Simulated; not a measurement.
# PtS2 (1T monolayer): band gap by G0W0 on PBEsol

Wanted: the fundamental gap of PtS2 (1T monolayer) with a many-body correction, and what it costs.

Calculated with an electronic-structure code; PBEsol, then G0W0 on it, plane waves, PAW.

## (1) Set-up

The cell holds 3 atoms: 1 Pt and 2 S. Its edges and angles: a = 3.621 Å, b = 3.621 Å, c = 33.100 Å, α = 90.0°, β = 90.0°, γ = 120.0°. Vacuum lies along c.

The start is a generated structure, not a measured one. Spin-orbit coupling is left out unless a step names it. The Coulomb interaction is cut off across the vacuum.

## (2) Relaxation

Gaps follow bond lengths, so the structure is brought to rest first.

This step: DFT, PBEsol, plane waves, PAW; PAW set soft_1.

The input, input.yaml:

```yaml
crystal:
  lattice:
    - [3.6207302, 0.0, 0.0]
    - [-1.8103651, 3.1356443334, 0.0]
    - [0.0, 0.0, 33.1]
  atoms:
    - { symbol: Pt, position: [0.0, 0.0, 0.5] }
    - { symbol: S, position: [0.3333333333, 0.6666666667, 0.5444483495] }
    - { symbol: S, position: [0.6666666667, 0.3333333333, 0.4555516505] }
  periodic: [true, true, false]
kpoints:
  mp_grid: { grid: [6, 6, 1] }
hamiltonian:
  xc: pbesol
  pseudopotentials: { kind: paw, paw: { folder: soft_1 }, xc_functional: pbe }
scf:
  occupations: { method: fermi_dirac, width: 0.02 }
relax:
  f_tol: 0.01
  max_steps: 100
  cell: {}
output:
  write_density: true
  write_potential: true
  elf: true
  volumetric_format: npy
```

Launch:

```bash
> dft run input.yaml --threads 8 --pin off --max-ram 17510MiB --backend cpu --events-out ev --progress --plain --runs-dir out
```

Numbers of over 12 decimals in the logs are rounded to 6 here.

The log of the run:

```text
Engine: dft, x86_64-unknown-linux-gnu
Pseudopotentials: kind: paw
Pseudopotential: Pt, paw, valence charge 18, recommended cutoff 420 eV (normal), soft_1/Pt.paw
Pseudopotential: S, paw, valence charge 6, recommended cutoff 420 eV (normal), soft_1/S.paw
Functional definition: PBEsol
  exchange = pbesol_x
  correlation = pbesol_c
Crystal: 3 atoms, lattice volume = 375.795 Å³
Basis set: ecut = 420 eV, 7251 PW (Γ), exchange–correlation on 50×50×450 points (8 copies of the dense FFT grid, shifted against one another)
Bands: 19, of which v1, the nominal top of the filled ones, is band 15 counted from 1 (14 counted from 0)
Symmetry: 12 space group operations
Space group: P-3m1 (ITA 164), of the structure as read, at distance tolerance 7.2e-5 Å
k-points: 7 of 36
Non-local potential: Pt, projectors of the file, l = 0: 3, l = 1: 2, l = 2: 2, l = 3: 1
Non-local potential: S, projectors of the file, l = 0: 2, l = 1: 2, l = 2: 1
PAW form: soft (Blöchl's): semilocal exchange-correlation on the pseudo side does not see the compensation charge
PAW frozen core: Pt, regenerated for the run's functional, and the local potential with it (the file was generated under x = pbe(κ = 0.804, μ = 0.219515), c = pbe(β = 0.066725))
PAW frozen core: S, regenerated for the run's functional, and the local potential with it (the file was generated under x = pbe(κ = 0.804, μ = 0.219515), c = pbe(β = 0.066725))
PAW one-centre angular grid: Pt, 590 points (default); XC on 64 Gauss nodes
PAW one-centre angular grid: S, 110 points (default); XC on 64 Gauss nodes
Initial density: superposition of atomic densities (neutral atoms: chi_scale 0, normalization atom)
Initial wavefunctions: pseudopotential atomic-orbital guess
Functional: x = pbesol(κ = 0.804, μ = 0.123457), c = pbesol(β = 0.046)
SCF iter   1: F=—  HF=-14156.658492 eV  |F-HF|=—  |Δ(HF+E_count)|=         —  Δρ=3.96e-2  dr2=7.48e0  ethr=3.10e-3  ⟨swp⟩=16.9  Hψ=1273  notcnv=0
preconditioner: auto → Resta (q_TF=auto, 1.790 Å⁻¹)  ε∞=2.2  [insulator: Δε(μ)=1.557 eV  Ē_g=8.103 eV  σ=0.020 eV  W_gap=1.00  n_scr=18 (ndim 8)  ℏωp=9.0 eV  f_vac=0.792  D(μ)=0.00/eV (n_scr^D=0)  ε∞_Penn≈2.2  vacuum switching on, ρ_ref=4.8e-3 e/Å³]
SCF iter   2: F=—  HF=-14156.768599 eV  |F-HF|=—  |Δ(HF+E_count)|=   1.10e-1  Δρ=3.12e-2  dr2=8.10e0  ethr=3.10e-3  ⟨swp⟩=5.4  Hψ=496  notcnv=0
SCF iter   3: F=—  HF=-14155.391795 eV  |F-HF|=—  |Δ(HF+E_count)|=    1.38e0  Δρ=8.91e-3  dr2=1.16e-1  ethr=3.10e-3  ⟨swp⟩=4.6  Hψ=423  notcnv=0
SCF iter   4: F=—  HF=-14155.369298 eV  |F-HF|=—  |Δ(HF+E_count)|=   2.25e-2  Δρ=1.65e-3  dr2=2.23e-2  ethr=3.85e-4  ⟨swp⟩=4.6  Hψ=374  notcnv=0
SCF iter   5: F=—  HF=-14155.365518 eV  |F-HF|=—  |Δ(HF+E_count)|=   3.78e-3  Δρ=2.12e-4  dr2=1.91e-4  ethr=7.43e-5  ⟨swp⟩=3.3  Hψ=282  notcnv=0
SCF iter   6: F=—  HF=-14155.365593 eV  |F-HF|=—  |Δ(HF+E_count)|=   7.50e-5  Δρ=7.77e-5  dr2=1.92e-5  ethr=6.36e-7  ⟨swp⟩=3.4  Hψ=327  notcnv=0
SCF iter   7: F=—  HF=-14155.365589 eV  |F-HF|=—  |Δ(HF+E_count)|=   3.41e-6  Δρ=2.96e-5  dr2=7.15e-6  ethr=6.40e-8  ⟨swp⟩=3.1  Hψ=257  notcnv=0
SCF iter   8: F=—  HF=-14155.365589 eV  |F-HF|=—  |Δ(HF+E_count)|=   7.34e-7  Δρ=5.35e-6  dr2=2.05e-7  ethr=2.38e-8  ⟨swp⟩=2.1  Hψ=211  notcnv=0
SCF iter   9: F=-14155.365589 eV  HF=-14155.365589 eV  |F-HF|=1.53e-8  |Δ(HF+E_count)|=   1.05e-8  Δρ=1.29e-6  dr2=1.98e-8  ethr=3.33e-10  ⟨swp⟩=15.1  Hψ=1293  notcnv=0
SCF 1 converged in 9 iterations: F = -14155.365589 eV  dr2 = 1.98e-8
  greatest PAW one-centre occupation: 1.000 electrons in one spin orbital (limit 2), on the Pt atom at site 0 (counted from 0), in its partial waves of l = 0
relax step   1: F+E_penalty+E_count = -14155.36558855 eV  Δ(F+E_penalty+E_count) = +0.000e0 eV  max|allowed force component| = 2.909e0 eV/Å  Δτ_max = 0.0000 Å  P = -9.483 N/m  Ω = 375.795 Å³  fix = [c, alpha, beta]  reactions: c -0.000 N/m  (9 SCF iters, dr2 threshold 1.00e-7 eV, accepted)
[...]
relax step   2: F+E_penalty+E_count = -14156.26706255 eV  Δ(F+E_penalty+E_count) = -9.015e-1 eV  max|allowed force component| = 1.064e0 eV/Å  Δτ_max = 0.1980 Å  P = -4.671 N/m  Ω = 369.882 Å³  energy of the carried Pulay correction = +1.747e-4 eV  fix = [c, alpha, beta]  reactions: c -0.000 N/m  (7 SCF iters, dr2 threshold 3.00e-7 eV, accepted)
[...]
relax step   3: F+E_penalty+E_count = -14156.35771741 eV  Δ(F+E_penalty+E_count) = -9.065e-2 eV  max|allowed force component| = 5.927e-1 eV/Å  Δτ_max = 0.0935 Å  P = +2.288 N/m  Ω = 356.061 Å³  energy of the carried Pulay correction = +5.942e-4 eV  fix = [c, alpha, beta]  reactions: c +0.000 N/m  (7 SCF iters, dr2 threshold 3.00e-7 eV, accepted)
[...]
relax step   4: F+E_penalty+E_count = -14156.38334532 eV  Δ(F+E_penalty+E_count) = -2.563e-2 eV  max|allowed force component| = 5.342e-2 eV/Å  Δτ_max = 0.0362 Å  P = -0.363 N/m  Ω = 359.814 Å³  energy of the carried Pulay correction = +4.787e-4 eV  fix = [c, alpha, beta]  reactions: c -0.000 N/m  (6 SCF iters, dr2 threshold 3.00e-7 eV, accepted)
[...]
relax step   5: F+E_penalty+E_count = -14156.38382198 eV  Δ(F+E_penalty+E_count) = -4.767e-4 eV  max|allowed force component| = 5.909e-4 eV/Å  Δτ_max = 0.0011 Å  P = -0.044 N/m  Ω = 358.817 Å³  energy of the carried Pulay correction = +5.093e-4 eV  fix = [c, alpha, beta]  reactions: c -0.000 N/m  (4 SCF iters, dr2 threshold 1.97e-7 eV, accepted)
[...]
relax step   6: F+E_penalty+E_count = -14156.38309377 eV  Δ(F+E_penalty+E_count) = +7.282e-4 eV  max|allowed force component| = 1.832e-4 eV/Å  Δτ_max = 0.0000 Å  P = -0.037 N/m  Ω = 358.817 Å³  fix = [c, alpha, beta]  reactions: c -0.000 N/m  stress off target by 3.74e-2 N/m on what of the cell is left free  SCF on the basis re-selected at this cell (its energy is not comparable with the rows above)  (7 SCF iters)
basis re-selected at this cell: Δ(F+E_penalty+E_count) = +7.282e-4 eV, ΔP = +0.007 N/m vs the last step (what re-selecting the basis moved, of the pressure what is left beyond the Pulay correction that the steps carried, after the strain that the cell walked since its last selection, with what the two solves' SCF thresholds leave and, on support functions, any second-order correction that the steps lacked; it is no measure of the basis error at this ecutwfc). The dense FFT grid was sized anew with the basis: this SCF ran on 24×24×225 points, the steps before it on 25×25×225, so part of this shift can come from that change (see relax.cell in the input reference). [rest of the remark cut]
SCF converged after 7 iterations
Free energy (F): -14156.383094 eV
Harris-Foulkes:  -14156.383094 eV  (|F-HF|=7.28e-12)
Internal energy: -14156.383094 eV  (E = F + TS)
E sigma→0 (E₀):  -14156.383094 eV
Fermi energy:    -5.319939 eV
--- Per-component energies (eV) ---
  E_band       = -811.124837
  E_kinetic    = 805.932818
  E_local      = -56629.718011  (includes V_loc(G=0)·N_el)
  E_nonlocal   = 275.609960
  E_hartree    = 27755.738047
  E_xc         = -406.389658
  E_vxc        = -435.196636  (∫ρ·V_xc dr)
  E_paw        = -10530.038517  (= ΣΔE_a)
  E_vpaw       = -339.230180  (= ΣTr[D̂ρ^β])
  E_aug_tail   = 0.001110  (compensation charges beyond the density's cutoff)
  E_ewald      = 24572.070228
  E_core_change = 0.410930  (= ΣΔE_core)
  E_smearing   = -0.000000  (= −TS)
  E_closure    = -0.000000  (closes the sum)
  Σ components = -14156.383094   (vs F -14156.383094, Δ=0.00e0)
--- Forces (eV/Å), atoms counted from 1 ---
  atom   1  Pt     0.00000000     0.00000000     0.00000000
  atom   2  S     -0.00000000    -0.00000000    -0.00018319
  atom   3  S      0.00000000     0.00000000     0.00018319
  max |Σ_I F_I| component: 2.71e-20 eV/Å
--- 2D stress c σ (N/m, compression-positive) ---
       -0.037365      -0.000000      -0.000000
       -0.000000      -0.037365       0.000000
       -0.000000       0.000000      -0.000000
  P = ½ c Tr σ = -0.0374 N/m
--- Band table (eV; the first three rows and the last of 7) ---
  k-point 0: bands = [... 11 lower, -7.1468, -7.0706, -6.6449, -6.6449, -3.0376, -3.0376, -0.8506, -0.6590]
  k-point 1: bands = [... 11 lower, -8.1296, -6.6303, -6.5821, -6.3822, -4.2901, -3.4029, -0.1541, 0.0061]
  k-point 2: bands = [... 11 lower, -8.5497, -7.5571, -7.2630, -6.7988, -4.1616, -3.4385, -0.6922, 1.0322]
  k-point 6: bands = [... 11 lower, -8.9540, -8.7064, -7.0980, -7.0980, -4.1763, -4.1763, 0.6042, 2.6435]
--- Relaxed structure (5 steps of the walk, 5 accepted, 1 SCFs on fresh bases) ---
  F+E_penalty+E_count = -14156.38309377 eV   max|allowed force component| = 1.832e-4 eV/Å   (the final SCF, on the basis selected at the relaxed cell)
  cell:  # Å, volume = 358.8166 Å³
    - [3.537993, 0.0, 0]
    - [-1.768996, 3.063992, 0]
    - [0, 0, 33.1]
  atoms:
    - { symbol: Pt, position: [0, 0, 0.5] }
    - { symbol: S, position: [0.333333, 0.666667, 0.536703] }
    - { symbol: S, position: [0.666667, 0.333333, 0.463297] }
```

Wall time 3.5 s (8 threads of INTEL XEON PLATINUM 8581C at 2.10GHz (Emerald Rapids), shared host); peak memory 0.69 GiB.

Relaxation path:

```tsv
step	energy less that of the first step (eV)	largest force component (eV/Å)	volume (Å³)
1	0.0000	2.9087	375.79
2	-0.9015	1.0643	369.88
3	-0.9921	0.5927	356.06
4	-1.0178	0.0534	359.81
5	-1.0182	0.0006	358.82
6*	-1.0175	0.0002	358.82
```

Relaxation steps marked * repeat the geometry before them on a plane-wave basis chosen anew for their cell, so energy and pressure can jump there.

The run keeps the 12 symmetry operations that it works with, so distortions that break them were not tested.

```tsv
cell as run	before	after	change
a (Å)	3.621	3.538	-2.3 %
b (Å)	3.621	3.538	-2.3 %
```

The atoms that moved most (Å, along periodic axes as changes of fractional coordinates times the final cell, across vacuum about the mean position):

```tsv
atom	dx	dy	dz	length
S3	0.000	0.000	0.256	0.256
S2	0.000	0.000	-0.256	0.256
```

The relaxed structure:

```xyz
3
Lattice="3.5380 0.0000 0.0000 -1.7690 3.0640 0.0000 0.0000 0.0000 33.1000" Properties=species:S:1:pos:R:3
Pt    0.0000    0.0000   16.5500
S     0.0000    2.0427   17.7649
S     1.7690    1.0213   15.3351
```

## (3) The PBEsol band structure

Levels along a band path, at the cheap level, show where the edges lie and whether the meshes to come will hold them.

The cell differs from the one that the last finished run ended in (c 33.100 → 28.100 Å).

The input, input.yaml:

```yaml
crystal:
  lattice:
    - [3.5379929514, 0.0, 0.0]
    - [-1.7689964757, 3.0639917743, 0.0]
    - [0.0, 0.0, 28.1]
  atoms:
    - { symbol: Pt, position: [0.0, 0.0, 0.5] }
    - { symbol: S, position: [0.3333333333, 0.6666666667, 0.5432342629] }
    - { symbol: S, position: [0.6666666667, 0.3333333333, 0.4567657371] }
  periodic: [true, true, false]
kpoints:
  mp_grid: { grid: [6, 6, 1] }
  band_path:
    path:
      - [0, 0, 0]
      - [0.5, 0, 0]
      - [0.3333333333333, 0.3333333333333, 0]
      - [0, 0, 0]
    npoints: 10
hamiltonian:
  xc: pbesol
  pseudopotentials: { kind: paw, paw: { folder: soft_1 }, xc_functional: pbe }
scf:
  occupations: { method: fermi_dirac, width: 0.02 }
  n_extra_bands: 5
output:
  eigenvalues: true
  forces: true
  stress: true
  write_density: true
  write_potential: true
  elf: true
  volumetric_format: npy
```

The log of the run:

```text
[...]
Crystal: 3 atoms, lattice volume = 304.615 Å³
Basis set: ecut = 420 eV, 5919 PW (Γ), exchange–correlation on 48×48×384 points (8 copies of the dense FFT grid, shifted against one another)
Bands: 20, of which v1, the nominal top of the filled ones, is band 15 counted from 1 (14 counted from 0)
Symmetry: 12 space group operations
[...]
k-points: 7 of 36
[...]
SCF iter   1: F=—  HF=-14157.734251 eV  |F-HF|=—  |Δ(HF+E_count)|=         —  Δρ=4.31e-2  dr2=6.69e0  ethr=3.10e-3  ⟨swp⟩=17.0  Hψ=1465  notcnv=0
[...]
SCF iter   8: F=-14156.383098 eV  HF=-14156.383098 eV  |F-HF|=1.64e-8  |Δ(HF+E_count)|=   2.12e-7  Δρ=4.14e-6  dr2=4.61e-8  ethr=3.33e-10  ⟨swp⟩=29.7  Hψ=1830  notcnv=0
SCF 1 converged in 8 iterations: F = -14156.383098 eV  dr2 = 4.61e-8
[...]
NSCF: frozen V_eff on 31 k-points
WARN: The output density's exchange-correlation potential varies sharply where the density is thin. Do not read a vacuum level from v_tot or v_xc, or from such a field of the output density. On a cell that repeats whose density bears no net charge and no dipole along the vacuum's axis use v_es (v_loc + v_h of the components); under efield.dipole_correction with no amplitude use v_es + v_field, which holds any externa [...]
SCF converged after 8 iterations
Free energy (F): -14156.383098 eV
[...]
Internal energy: -14156.383098 eV  (E = F + TS)
E sigma→0 (E₀):  -14156.383098 eV
Fermi energy:    -5.320123 eV
[...]
--- Forces (eV/Å), atoms counted from 1 ---
  atom   1  Pt     0.00000000     0.00000000     0.00000000
  atom   2  S     -0.00000000     0.00000000    -0.00018453
  atom   3  S      0.00000000    -0.00000000     0.00018453
  max |Σ_I F_I| component: 2.71e-20 eV/Å
--- 2D stress c σ (N/m, compression-positive) ---
       -0.037237      -0.000000      -0.000000
       -0.000000      -0.037237      -0.000000
        0.000000       0.000000       0.000000
  P = ½ c Tr σ = -0.0372 N/m
--- Band table (eV; the first three rows and the last of 7) ---
  k-point 0: bands = [... 11 lower, -7.1470, -7.0708, -6.6450, -6.6450, -3.0377, -3.0377, -0.8503 (-0.8507°), -0.6586, ... 1 higher]
  k-point 1: bands = [... 11 lower, -8.1298, -6.6304, -6.5823, -6.3824, -4.2903, -3.4031, -0.1527 (-0.1544°), 0.0095, ... 1 higher]
  k-point 2: bands = [... 11 lower, -8.5499, -7.5573, -7.2632, -6.7990, -4.1618, -3.4387, -0.6923, 1.0324, ... 1 higher]
  k-point 6: bands = [... 11 lower, -8.9543, -8.7066, -7.0982, -7.0982, -4.1765, -4.1765, 0.6040, 2.6434, ... 1 higher]
  ° read free of the cell's end (the report's vacuum.weakly_bound_levels)
```

Run time: 1.3 s. Hardware: 8 threads; peak memory 0.63 GiB; 7 s of CPU time.

The column dr2 measures how far the density is from self-consistency, as an energy; F and HF (Harris–Foulkes) agree once it is small.

This step gave:

| Item | Value |
| --- | --- |
| filled bands | 15 |
| gap | 1.781 eV |
| valence top at | k = (0.167, 0.167, 0.000) |
| conduction bottom at | k = (0.250, 0.000, 0.000) |
| least direct gap | 1.935 eV |
| cell height | 28.1 Å |
| thickness between outer atoms | 2.430 Å |
| ionisation potential (top face) | 6.351 eV |
| electron affinity (top face) | 4.570 eV |

The gap is indirect, with the least direct gap 0.15 eV higher.

The electronic bands at the labelled points (eV, zero at the top of the highest nominally filled band):

```tsv
point	band 12	band 13	band 14	band 15	band 16	band 17	band 18	band 19
Γ	-0.80	-0.72	-0.29	-0.29	3.31	3.31	5.50	5.69
halfway	-2.10	-0.44	-0.43	-0.15	1.78	2.84	6.16	6.85
M	-2.22	-2.12	-1.75	-1.44	2.90	3.08	5.51	6.62
halfway	-2.37	-2.32	-1.15	-0.80	2.33	2.68	6.26	7.77
K	-2.60	-2.36	-0.75	-0.75	2.17	2.17	6.96	8.99
halfway	-2.16	-0.84	-0.51	0.00	2.10	2.20	6.94	7.04
Γ	-0.80	-0.72	-0.29	-0.29	3.31	3.31	5.50	5.69
```

Valence density in the ca plane at fractional y = 0.000, with atoms of Pt within 0.2 Å of it. It is the smooth field of the valence electrons, not physical close to the nuclei.

Ten steps, logarithmic in the rise over the least value, from '0' (0 e/Å³) to '9' (11 e/Å³), each cell a mean:
```
00000000000000000001247998631000000000000000
00000000000000000001235776421100000000000000
00000000000000000011233443322100000000000000
00000000000000000012333222332210000000000000
00000000000000000012332222332210000000000000
00000000000000000012233333332100000000000000
00000000000000000001234554321100000000000000
00000000000000000001246887521000000000000000
00000000000000000001248999631000000000000000
```
Columns run along c (16.0 Å, from fractional 0.19 to 0.76 of the cell), rows up along a (3.5 Å). Atoms in or near the plane, at fractional coordinates: Pt at (0.50, 0.00).

Electrostatic potential energy in the ca plane at fractional y = 0.000, with atoms of Pt within 0.2 Å of it. With pseudopotentials it is smooth inside the atoms' cores, unlike the true potential.

Ten even steps from '0' (-51 eV) to '9' (0 eV), each cell a mean:
```
99999999999999999999960000389999999999999999
99999999999999999999984102789999999999999999
99999999999999999999988778889999999999999999
99999999999999999998888998888999999999999999
99999999999999999998888999888999999999999999
99999999999999999999888888888999999999999999
99999999999999999999987446899999999999999999
99999999999999999999971000589999999999999999
99999999999999999999860000289999999999999999
```
Columns run along c (16.0 Å, from fractional 0.19 to 0.76 of the cell; values clipped at the 3rd and 97th percentile), rows up along a (3.5 Å). Atoms in or near the plane, at fractional coordinates: Pt at (0.50, 0.00).

(Continued in part 2 of 2.)

[Paths, hosts, dates, memory and timing lines, banners, echoed tables and standing remarks are left out of the program output.]

[Logs are printed without paths, hosts, clocks, repeated set-up lines and the standing remarks that a program may print on its own settings, such as how far it seeks lower states.]

[Runs of the session that timed out or met a known fault of the program may be left out.]

[Cells called generated may have been cut or substituted from an entry of the Crystallography Open Database or the Materials Project.]

[Hosts, paths, dates, database ids (printed as entryN), source tags and the programs' standing remarks are cut or masked in the printed files.]
